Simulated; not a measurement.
# The 1T-ZrSSe bilayer (AA) under a gate, part 2 of 3

How does the 1T-ZrSSe bilayer (AA) take up charge from its gate?

Plane-wave DFT, PBE-D3(BJ), built-in PAW.

So far. Step 2 (Relaxation): The lattice constant a goes from 3.740 to 3.694 Å.

## (3) Gated layer, added electrons 0, start network

The slab is cut off from its images along the normal. A charged sheet stands for each gate, the layer takes the opposite charge, and a barrier ahead of the sheet keeps electrons from leaking to it. The uncharged case sets the zero; a dense mesh is needed because few carriers fill a small part of the zone.

The cell differs from the one that the last finished run ended in (c 50.355 → 48.660 Å).

input.yaml

```yaml
crystal:
  lattice:
    - [3.6937319027, 0.0, 0.0]
    - [-1.8468659513, 3.1988656625, 0.0]
    - [0.0, 0.0, 48.6603053674]
  atoms:
    - { symbol: Se, position: [0.6666666667, 0.3333333333, 0.4079300335] }
    - { symbol: Zr, position: [0.0, 0.0, 0.4418303286] }
    - { symbol: S, position: [0.3333333333, 0.6666666667, 0.4706602342] }
    - { symbol: Se, position: [0.6666666667, 0.3333333333, 0.5293697834] }
    - { symbol: Zr, position: [0.0, 0.0, 0.5631873944] }
    - { symbol: S, position: [0.3333333333, 0.6666666667, 0.5920699665] }
  periodic: [true, true, false]
  symmetry: { detect: true }
kpoints:
  mp_grid: { grid: [48, 48, 1] }
  band_path:
    path: [[0, 0, 0], [0.5, 0, 0], [0.33333333, 0.33333333, 0], [0, 0, 0]]
    npoints: 16
hamiltonian:
  xc: pbe
  dispersion: d3bj
scf:
  occupations: { method: fermi_dirac, width: 0.02585 }
  convergence: { dr2_threshold: 1.0e-10 }
output:
  forces: true
  eigenvalues: true
  dos: { projected: true, e_range: [-3, 3], de: 0.01 }
  write_potential: true
  write_density: true
  volumetric_format: npy
  elf: true
external_charges:
  - { charge: 0, barrier: 10, axis: 3, height: 32.31, sigma: 0.25 }
```

On the command line:

```bash
dft run input.yaml --threads 4 --pin off --max-ram 16384MiB --backend cpu --events-out ev --progress --plain --runs-dir out
```

Numbers of over 12 decimals in the logs are rounded to 6 here.

Output:

```text
[...]
Crystal: 6 atoms, lattice volume = 574.958 Å³
Basis set: ecut = 420 eV, 11263 PW (Γ), exchange–correlation on 50×50×720 points (8 copies of the dense FFT grid, shifted against one another)
Bands: 41, of which v1, the nominal top of the filled ones, is band 34 counted from 1 (33 counted from 0)
Symmetry: 6 space group operations
[...]
k-points: 217 of 2304 (time reversal used)
[...]
SCF iter   1: F=—  HF=-21120.562164 eV  |F-HF|=—  |Δ(HF+E_count)|=         —  Δρ=9.47e-4  dr2=3.53e-2  ethr=1.77e-3  ⟨swp⟩=14.0  Hψ=58276  notcnv=0  defer=18
[...]
SCF iter  12: F=-21120.560487 eV  HF=-21120.560487 eV  |F-HF|=1.17e-9  |Δ(HF+E_count)|=  9.02e-10  Δρ=7.04e-8  dr2=4.47e-11  ethr=1.00e-12  ⟨swp⟩=21.3  Hψ=75344  notcnv=0
SCF 1 converged in 12 iterations: F = -21120.560487 eV  dr2 = 4.47e-11
[...]
NSCF: frozen V_eff on 49 k-points
[...]
SCF converged after 12 iterations
Free energy (F): -21120.560487 eV
[...]
Internal energy: -21120.560487 eV  (E = F + TS)
E sigma→0 (E₀):  -21120.560487 eV
Entropy (-TS):   -0.000000 eV (-0.000 meV/atom)
Fermi energy:    -5.505257 eV
[...]
--- Forces (eV/Å), atoms and charges each counted from 1 ---
  atom   1  Se    -0.00000000    -0.00000000    -0.00205102
  atom   2  Zr     0.00000000     0.00000000     0.00240664
  atom   3  S      0.00000000     0.00000000     0.00003814
  atom   4  Se     0.00000000    -0.00000000    -0.00271916
  atom   5  Zr     0.00000000     0.00000000     0.00199808
  atom   6  S      0.00000000     0.00000000    -0.00361538
  external charge   1     0.00000000     0.00000000     0.00394125
  max |Σ_I F_I| component, the external charges' with the atoms': 1.45e-6 eV/Å
--- Band table (eV; the first three rows and the last of 217) ---
  k-point 0: bands = [... 30 lower, -5.8644, -5.8644, -5.7512, -5.7512, -4.5513, -4.5513, -4.5260, -4.5260, ... 3 higher]
  k-point 1: bands = [... 30 lower, -5.9061, -5.8836, -5.7926, -5.7692, -4.5408, -4.5312, -4.5136, -4.5041, ... 3 higher]
  k-point 2: bands = [... 30 lower, -6.0201, -5.9371, -5.9063, -5.8197, -4.5165, -4.4860, -4.4735, -4.4435, ... 3 higher]
  k-point 216: bands = [... 30 lower, -7.9157, -7.8804, -7.8094, -7.6174, -3.7659, -3.7387, -3.3899, -3.2254, ... 3 higher]
```

It took 4.2 min on 4 threads of Arm Neoverse V1, shared host; peak memory 3.4 GiB; 17 min of CPU time.

This step gave:

| Quantity | Value |
| --- | --- |
| gap along the path | 0.5286 eV |
| smallest direct gap along the path | 1.200 eV |
| gap, the smaller of path and mesh | 0.5286 eV |
| potential beyond the upper barrier and gate, less the barrier, from the Fermi level | 5.484 eV |

Running mean over a fixed 2.6 Å (it still follows the layers) of the planar mean; beyond a gate it holds the 10 eV model barrier. The electron's electrostatic potential energy less the Fermi level by z:

| z (Å) | electron's electrostatic potential energy less the Fermi level (eV) |
| --- | --- |
| 4 | 5.53 |
| 5 | 5.53 |
| 6 | 5.53 |
| 7 | 5.53 |
| 8 | 5.53 |
| 9 | 5.53 |
| 10 | 5.53 |
| 11 | 5.53 |
| 12 | 5.53 |
| 13 | 5.53 |
| 14 | 5.53 |
| 15 | 5.53 |
| 16 | 5.52 |
| 17 | 5.48 |
| 18 | 4.52 |
| 19 | 1.39 |
| 20 | -3.26 |
| 21 | -7.72 |
| 22 | -8.50 |
| 23 | -3.57 |
| 24 | 0.558 |
| 25 | 0.623 |
| 26 | -3.96 |
| 27 | -7.91 |
| 28 | -8.38 |
| 29 | -2.83 |
| 30 | 2.25 |
| 31 | 5.56 |
| 32 | 9.27 |
| 33 | 13.2 |
| 34 | 15.5 |
| 35 | 15.5 |
| 36 | 15.5 |
| 37 | 15.5 |
| 38 | 15.5 |
| 39 | 15.5 |
| 40 | 15.5 |
| 41 | 15.5 |
| 42 | 15.5 |
| 43 | 15.5 |
| 44 | 15.5 |

The density of states has structure finer than the step of the table below, so its rows give means over 0.2 eV, whole bins alone (the curve runs from -3 to 2.28 eV). Peaks (eV: height): -2.98: 15.0, -2.92: 12.3, -2.73: 9.67, -2.53: 8.91, -1.51: 8.85, -1.42: 8.67, -1.26: 10.5.

Table of density of states by energy, zero at the Fermi level of the run, which the smearing sets inside the gap; means over each step:

| energy (eV) | density of states (states/eV a cell) |
| --- | --- |
| -2.8 | 6.02 |
| -2.6 | 6.77 |
| -2.4 | 3.97 |
| -2.2 | 3.09 |
| -2.0 | 5.68 |
| -1.8 | 5.41 |
| -1.6 | 6.38 |
| -1.4 | 6.40 |
| -1.2 | 5.76 |
| -1.0 | 2.50 |
| -0.8 | 2.67 |
| -0.6 | 0.854 |
| -0.4 | 0.484 |
| -0.2 | 0.0655 |
| 0.0 | 0 |
| 0.2 | 0.0676 |
| 0.4 | 1.75 |
| 0.6 | 2.62 |
| 0.8 | 3.12 |
| 1.0 | 4.95 |
| 1.2 | 4.90 |
| 1.4 | 2.87 |
| 1.6 | 2.96 |
| 1.8 | 3.06 |
| 2.0 | 4.05 |

Projected DOS per atom over height of the atomic layer and energy from the Fermi level. Layers: Se Zr S Se Zr S from below.

Ten even steps from '_' (0.00 states/eV) to '@' (2.71 states/eV), each cell a mean:
```
..**__..**__
..==__..==__
__==____==__
__--____--__
__**____**__
__**____**__
__--____--__
__--____--__
____________
____________
____________
____________
::__..::__..
::__..::__..
**..--++..::
##..--##..--
**..::++..::
++..::++..::
==....--..::
--..::--....
==::==**--==
----==::++@@
```
Columns: height of the atomic layer (Å) from 19.9 to 28.8 (not evenly spaced); rows upwards: energy from the Fermi level (eV) from -2.98 to 2.27.

The electronic bands at the labelled points (eV, zero at the Fermi level of the run, which the smearing sets inside the gap):

| point | band 31 | band 32 | band 33 | band 34 | band 35 | band 36 | band 37 | band 38 |
| --- | --- | --- | --- | --- | --- | --- | --- | --- |
| Γ | -0.36 | -0.36 | -0.25 | -0.25 | 0.95 | 0.95 | 0.98 | 0.98 |
| halfway | -1.32 | -1.28 | -1.14 | -0.93 | 0.69 | 0.74 | 2.10 | 2.15 |
| M | -2.11 | -1.51 | -1.41 | -1.23 | 0.28 | 0.38 | 2.63 | 2.64 |
| halfway | -2.43 | -2.16 | -1.95 | -1.73 | 0.99 | 1.17 | 2.51 | 2.53 |
| K | -2.41 | -2.38 | -2.30 | -2.11 | 1.74 | 1.77 | 2.12 | 2.28 |
| halfway | -1.91 | -1.85 | -1.22 | -1.09 | 1.20 | 1.29 | 1.63 | 1.79 |
| Γ | -0.36 | -0.36 | -0.25 | -0.25 | 0.95 | 0.95 | 0.98 | 0.98 |

Electrostatic potential energy in the ca plane at fractional y = 0.000, with atoms of Zr within 0.2 Å of it. With pseudopotentials it is smooth inside the atoms' cores, unlike the true potential.

Ten even steps from '0' (-69 eV) to '9' (0 eV), each cell a mean:
```
99999999999999999999986100268999999998720005
99999999999999999999987422579999999999853247
99999999999999999999998777889999999999887778
99999999999999999999999988999999999999998889
99999999999999999998889999998999999988999999
99999999999999999999899999999999999988999999
99999999999999999999998888899999999999988888
99999999999999999999998655689999999999875468
99999999999999999999986200378999999998730026
99999999999999999999985000168999999998610004
```
Columns run along c (16.0 Å, from fractional 0.26 to 0.59 of the cell; values clipped at the 3rd and 97th percentile), rows up along a (3.7 Å). Atoms in or near the plane, at fractional coordinates: Zr at (0.44, 0.00), Zr at (0.56, 0.00).

ELF in the ca plane at fractional y = 0.000, with atoms of Zr within 0.2 Å of it. It is the smooth field of the valence electrons, not physical close to the nuclei.

Ten even steps from '0' (0.00) to '9' (0.79), each cell a mean:
```
00000000000000000001115967940000000111397696
00000000000000000123423799722220001343269983
00000000000000002457763233236751014677423323
00000000000000024689986312489973026899741137
00000000000000125899998523699983027999863358
00000000000000125789997422689983027999852258
00000000000000013578885211268862015788621125
00000000000000001245542577424531002455246752
00000000000000000012214999931110000121289995
00000000000000000000006934950000000000495287
```
Columns run along c (16.0 Å, from fractional 0.26 to 0.59 of the cell), rows up along a (3.7 Å). Atoms in or near the plane, at fractional coordinates: Zr at (0.44, 0.00), Zr at (0.56, 0.00).

Valence density in the ca plane at fractional y = 0.000, with atoms of Zr within 0.2 Å of it. It is the smooth field of the valence electrons, not physical close to the nuclei.

Ten steps, logarithmic in the rise over the least value, from '0' (0.0 e/Å³) to '9' (3.9 e/Å³), each cell a mean:
```
00000000000000000012236999963210001123589997
00000000000000000112335788743211011233478885
00000000000000000123444555544321112344445554
00000000000000001234444333444432123444433344
00000000000000001234554333445432223455433334
00000000000000001234544333445432123455433334
00000000000000001234444444444432112344444444
00000000000000000123334677643321112233467764
00000000000000000012236899853211001223589996
00000000000000000011237999963110001123699997
```
Columns run along c (16.0 Å, from fractional 0.26 to 0.59 of the cell), rows up along a (3.7 Å). Atoms in or near the plane, at fractional coordinates: Zr at (0.44, 0.00), Zr at (0.56, 0.00).

The gap, the smaller of path and mesh, is 0.529 eV.

## (4) Gated layer, added electrons 1×10¹³ per cm²

input.yaml: that of step 3 with these lines changed.

```diff
@@ -14,2 +14,3 @@
   symmetry: { detect: true }
+total_charge: -0.011816
 kpoints:
@@ -28,3 +29,2 @@
   eigenvalues: true
-  dos: { projected: true, e_range: [-3, 3], de: 0.01 }
   write_potential: true
@@ -32,4 +32,4 @@
   volumetric_format: npy
-  elf: true
 external_charges:
   - { charge: 0, barrier: 10, axis: 3, height: 32.31, sigma: 0.25 }
+  - { charge: 0.011816, axis: 3, height: 33.81, sigma: 0.5 }
```

Output:

```text
[...]
Crystal: 6 atoms, lattice volume = 574.958 Å³
Basis set: ecut = 420 eV, 11263 PW (Γ), exchange–correlation on 50×50×720 points (8 copies of the dense FFT grid, shifted against one another)
Bands: 41, of which v1, the nominal top of the filled ones, is band 34 counted from 1 (33 counted from 0)
Symmetry: 6 space group operations
[...]
k-points: 217 of 2304 (time reversal used)
[...]
SCF iter   1: F=—  HF=-21121.860017 eV  |F-HF|=—  |Δ(HF+E_count)|=         —  Δρ=2.20e-2  dr2=4.35e0  ethr=3.10e-3  ⟨swp⟩=15.4  Hψ=54548  notcnv=0
[...]
SCF iter  15: F=-21120.618351 eV  HF=-21120.618351 eV  |F-HF|=1.22e-9  |Δ(HF+E_count)|=   1.07e-9  Δρ=9.81e-8  dr2=7.22e-11  ethr=1.00e-12  ⟨swp⟩=23.6  Hψ=73311  notcnv=0
SCF 1 converged in 15 iterations: F = -21120.618351 eV  dr2 = 7.22e-11
  Residual-converged pass: ⟨swp⟩=1.0  Hψ=9766  notcnv=0  max |occ|·‖R‖ = 7.1e-9 eV (tolerance 1.0e-8 eV)  dr2=7.22e-11  dr2_onsite=2.44e-12  max |Δocc| = 6.3e-13
[...]
SCF converged after 15 iterations
Free energy (F): -21120.618351 eV
[...]
Internal energy: -21120.617457 eV  (E = F + TS)
E sigma→0 (E₀):  -21120.617904 eV
Entropy (-TS):   -0.000894 eV (-0.149 meV/atom)
Fermi energy:    -4.880934 eV
[...]
--- Forces (eV/Å), atoms and charges each counted from 1 ---
  atom   1  Se    -0.00000000    -0.00000000    -0.00064379
  atom   2  Zr    -0.00000000     0.00000000    -0.00629242
  atom   3  S      0.00000000     0.00000000     0.00775815
  atom   4  Se    -0.00000000    -0.00000000     0.00770832
  atom   5  Zr    -0.00000000     0.00000000    -0.04645289
  atom   6  S      0.00000000     0.00000000     0.03457033
  external charge   1     0.00000000     0.00000000     0.00441911
  external charge   2     0.00000000     0.00000000    -0.00106889
  max |Σ_I F_I| component, the external charges' with the atoms': 2.07e-6 eV/Å
--- Band table (eV; the first three rows and the last of 217) ---
  k-point 0: bands = [... 30 lower, -5.5061, -5.5061, -5.3742, -5.3742, -4.1972, -4.1972, -4.1417, -4.1417, ... 3 higher]
  k-point 1: bands = [... 30 lower, -5.5478, -5.5251, -5.4155, -5.3923, -4.1862, -4.1767, -4.1298, -4.1202, ... 3 higher]
  k-point 2: bands = [... 30 lower, -5.6625, -5.5783, -5.5287, -5.4430, -4.1612, -4.1185, -4.1030, -4.0603, ... 3 higher]
  k-point 216: bands = [... 30 lower, -7.5546, -7.5145, -7.4310, -7.2486, -3.4115, -3.3562, -3.0281, -2.8492, ... 3 higher]
```

Elapsed: 4.8 min, on 4 threads; peak memory 3.3 GiB.

Numbers from this step:

```
energy at zero smearing                                                             : -21120.6179 eV
potential beyond the upper barrier and gate, less the barrier, from the Fermi level : 4.472 eV
```

Electronic bands along the path, in eV, zero at the Fermi level:

| point | band 31 | band 32 | band 33 | band 34 | band 35 | band 36 | band 37 | band 38 |
| --- | --- | --- | --- | --- | --- | --- | --- | --- |
| Γ | -0.63 | -0.63 | -0.49 | -0.49 | 0.68 | 0.68 | 0.74 | 0.74 |
| halfway | -1.58 | -1.54 | -1.39 | -1.19 | 0.43 | 0.49 | 1.83 | 1.91 |
| M | -2.37 | -1.76 | -1.67 | -1.48 | 0.02 | 0.13 | 2.36 | 2.41 |
| halfway | -2.69 | -2.42 | -2.21 | -1.98 | 0.73 | 0.92 | 2.24 | 2.29 |
| K | -2.67 | -2.63 | -2.55 | -2.37 | 1.47 | 1.52 | 1.85 | 2.03 |
| halfway | -2.18 | -2.09 | -1.48 | -1.34 | 0.94 | 1.04 | 1.36 | 1.54 |
| Γ | -0.63 | -0.63 | -0.49 | -0.49 | 0.68 | 0.68 | 0.74 | 0.74 |

Against the uncharged case this takes +1.01 V.

## (5) Gated layer, added electrons 3×10¹³ per cm²

input.yaml: that of step 4 with these lines changed.

```diff
@@ -14,3 +14,3 @@
   symmetry: { detect: true }
-total_charge: -0.011816
+total_charge: -0.035447
 kpoints:
@@ -34,2 +34,2 @@
   - { charge: 0, barrier: 10, axis: 3, height: 32.31, sigma: 0.25 }
-  - { charge: 0.011816, axis: 3, height: 33.81, sigma: 0.5 }
+  - { charge: 0.035447, axis: 3, height: 33.81, sigma: 0.5 }
```

Output:

```text
[...]
Crystal: 6 atoms, lattice volume = 574.958 Å³
Basis set: ecut = 420 eV, 11263 PW (Γ), exchange–correlation on 50×50×720 points (8 copies of the dense FFT grid, shifted against one another)
Bands: 41, of which v1, the nominal top of the filled ones, is band 34 counted from 1 (33 counted from 0)
Symmetry: 6 space group operations
[...]
k-points: 217 of 2304 (time reversal used)
[...]
--- Band table (eV; the first three rows and the last of 217) ---
  k-point 0: bands = [... 30 lower, -4.7884, -4.7884, -4.6319, -4.6319, -3.4779, -3.4779, -3.3934, -3.3934, ... 3 higher]
  k-point 1: bands = [... 30 lower, -4.8300, -4.8072, -4.6731, -4.6500, -3.4670, -3.4574, -3.3816, -3.3720, ... 3 higher]
  k-point 2: bands = [... 30 lower, -4.9449, -4.8598, -4.7861, -4.7009, -3.4421, -3.3992, -3.3551, -3.3123, ... 3 higher]
  k-point 216: bands = [... 30 lower, -6.8306, -6.7868, -6.6865, -6.5157, -2.6945, -2.6083, -2.3044, -2.1078, ... 3 higher]
[key lines of the parts left out:]
SCF converged after 16 iterations
Free energy (F): -21120.708575 eV
Fermi energy:    -4.126570 eV
```

It took 4.8 min on 4 threads; peak memory 3.3 GiB; 19 min of CPU time.

Against the uncharged case this takes +2.52 V.

## (6) Gated layer, added electrons 6×10¹³ per cm²

input.yaml: that of step 5 with these lines changed.

```diff
@@ -14,3 +14,3 @@
   symmetry: { detect: true }
-total_charge: -0.035447
+total_charge: -0.070895
 kpoints:
@@ -34,2 +34,2 @@
   - { charge: 0, barrier: 10, axis: 3, height: 32.31, sigma: 0.25 }
-  - { charge: 0.035447, axis: 3, height: 33.81, sigma: 0.5 }
+  - { charge: 0.070895, axis: 3, height: 33.81, sigma: 0.5 }
```

Output:

```text
[...]
Crystal: 6 atoms, lattice volume = 574.958 Å³
Basis set: ecut = 420 eV, 11263 PW (Γ), exchange–correlation on 50×50×720 points (8 copies of the dense FFT grid, shifted against one another)
Bands: 41, of which v1, the nominal top of the filled ones, is band 34 counted from 1 (33 counted from 0)
Symmetry: 6 space group operations
[...]
k-points: 217 of 2304 (time reversal used)
[...]
--- Band table (eV; the first three rows and the last of 217) ---
  k-point 0: bands = [... 30 lower, -3.7187, -3.7187, -3.5364, -3.5364, -2.4004, -2.4004, -2.2939, -2.2939, ... 3 higher]
  k-point 1: bands = [... 30 lower, -3.7603, -3.7373, -3.5776, -3.5546, -2.3896, -2.3799, -2.2822, -2.2726, ... 3 higher]
  k-point 2: bands = [... 30 lower, -3.8749, -3.7893, -3.6907, -3.6056, -2.3651, -2.3221, -2.2559, -2.2130, ... 3 higher]
  k-point 216: bands = [... 30 lower, -5.7515, -5.7038, -5.5889, -5.4289, -1.6209, -1.5091, -1.2267, -1.0182, ... 3 higher]
[key lines of the parts left out:]
SCF converged after 16 iterations
Free energy (F): -21120.782790 eV
Fermi energy:    -3.024839 eV
```

Elapsed: 5 min, on 4 threads; peak memory 3.4 GiB; 20 min of CPU time.

Electronic bands along the path, in eV, zero at the Fermi level:

| point | band 31 | band 32 | band 33 | band 34 | band 35 | band 36 | band 37 | band 38 |
| --- | --- | --- | --- | --- | --- | --- | --- | --- |
| Γ | -0.69 | -0.69 | -0.51 | -0.51 | 0.62 | 0.62 | 0.73 | 0.73 |
| halfway | -1.65 | -1.60 | -1.40 | -1.24 | 0.35 | 0.48 | 1.77 | 1.90 |
| M | -2.43 | -1.81 | -1.73 | -1.50 | -0.07 | 0.11 | 2.30 | 2.40 |
| halfway | -2.74 | -2.45 | -2.27 | -2.02 | 0.67 | 0.89 | 2.18 | 2.27 |
| K | -2.73 | -2.68 | -2.56 | -2.40 | 1.40 | 1.52 | 1.80 | 2.01 |
| halfway | -2.23 | -2.10 | -1.56 | -1.37 | 0.88 | 1.02 | 1.29 | 1.51 |
| Γ | -0.69 | -0.69 | -0.51 | -0.51 | 0.62 | 0.62 | 0.73 | 0.73 |

Against the uncharged case this takes +4.72 V.

## (7) Gated layer, added electrons 10×10¹³ per cm²

input.yaml: that of step 6 with these lines changed.

```diff
@@ -14,3 +14,3 @@
   symmetry: { detect: true }
-total_charge: -0.070895
+total_charge: -0.118158
 kpoints:
@@ -34,2 +34,2 @@
   - { charge: 0, barrier: 10, axis: 3, height: 32.31, sigma: 0.25 }
-  - { charge: 0.070895, axis: 3, height: 33.81, sigma: 0.5 }
+  - { charge: 0.118158, axis: 3, height: 33.81, sigma: 0.5 }
```

Output:

```text
[...]
Crystal: 6 atoms, lattice volume = 574.958 Å³
Basis set: ecut = 420 eV, 11263 PW (Γ), exchange–correlation on 50×50×720 points (8 copies of the dense FFT grid, shifted against one another)
Bands: 41, of which v1, the nominal top of the filled ones, is band 34 counted from 1 (33 counted from 0)
Symmetry: 6 space group operations
[...]
k-points: 217 of 2304 (time reversal used)
[...]
--- Band table (eV; the first three rows and the last of 217) ---
  k-point 0: bands = [... 30 lower, -2.3180, -2.3180, -2.1082, -2.1082, -0.9863, -0.9863, -0.8629, -0.8629, ... 3 higher]
  k-point 1: bands = [... 30 lower, -2.3593, -2.3363, -2.1495, -2.1265, -0.9757, -0.9660, -0.8512, -0.8416, ... 3 higher]
  k-point 2: bands = [... 30 lower, -2.4733, -2.3874, -2.2628, -2.1775, -0.9521, -0.9088, -0.8250, -0.7821, ... 3 higher]
  k-point 216: bands = [... 30 lower, -4.3366, -4.2860, -4.1590, -4.0086, -0.2128, -0.0782, 0.1837, 0.3908, ... 3 higher]
[key lines of the parts left out:]
SCF converged after 15 iterations
Free energy (F): -21120.770266 eV
Fermi energy:    -1.588793 eV
```

It took 4.6 min on 4 threads; peak memory 3.3 GiB.

Against the uncharged case this takes +7.58 V.

## (8) Gated layer, added electrons -1×10¹³ per cm²

input.yaml: that of step 7 with these lines changed.

```diff
@@ -14,3 +14,3 @@
   symmetry: { detect: true }
-total_charge: -0.118158
+total_charge: 0.011816
 kpoints:
@@ -34,2 +34,2 @@
   - { charge: 0, barrier: 10, axis: 3, height: 32.31, sigma: 0.25 }
-  - { charge: 0.118158, axis: 3, height: 33.81, sigma: 0.5 }
+  - { charge: -0.011816, axis: 3, height: 33.81, sigma: 0.5 }
```

Output:

```text
[...]
Crystal: 6 atoms, lattice volume = 574.958 Å³
Basis set: ecut = 420 eV, 11263 PW (Γ), exchange–correlation on 50×50×720 points (8 copies of the dense FFT grid, shifted against one another)
Bands: 41, of which v1, the nominal top of the filled ones, is band 34 counted from 1 (33 counted from 0)
Symmetry: 6 space group operations
[...]
k-points: 217 of 2304 (time reversal used)
[...]
--- Band table (eV; the first three rows and the last of 217) ---
  k-point 0: bands = [... 30 lower, -6.2362, -6.2362, -6.1276, -6.1276, -4.9360, -4.9360, -4.8819, -4.8819, ... 3 higher]
  k-point 1: bands = [... 30 lower, -6.2774, -6.2555, -6.1693, -6.1455, -4.9250, -4.9154, -4.8700, -4.8606, ... 3 higher]
  k-point 2: bands = [... 30 lower, -6.3896, -6.3090, -6.2843, -6.1958, -4.8998, -4.8568, -4.8434, -4.8011, ... 3 higher]
  k-point 216: bands = [... 30 lower, -8.2719, -8.2635, -8.1845, -7.9884, -4.1512, -4.0918, -3.7577, -3.6001, ... 3 higher]
[key lines of the parts left out:]
SCF converged after 17 iterations
Free energy (F): -21120.488421 eV
Fermi energy:    -6.166289 eV
```

It took 5.2 min on 4 threads; peak memory 3.4 GiB; 21 min of CPU time.

Against the uncharged case this takes -1.07 V.

[end of part 2 of 3]

[Logs are printed without paths, hosts, clocks, repeated set-up lines and the standing remarks that a program may print on its own settings, such as how far it seeks lower states.]

[Hosts, paths, dates, database ids (printed as entryN), source tags and the programs' standing remarks are cut or masked in the printed files.]

[Maps of the electrostatic potential energy from the program leave out the sawtooth potential of an applied field or a dipole correction, so their vacuum need not be flat; planar profiles and work functions include it.]

[The density of states shown here was stored with 400 of the rows of the run's finer table, so its peaks can read low, often by over a quarter, or be missed, and its means over a window can be off by a tenth or more.]
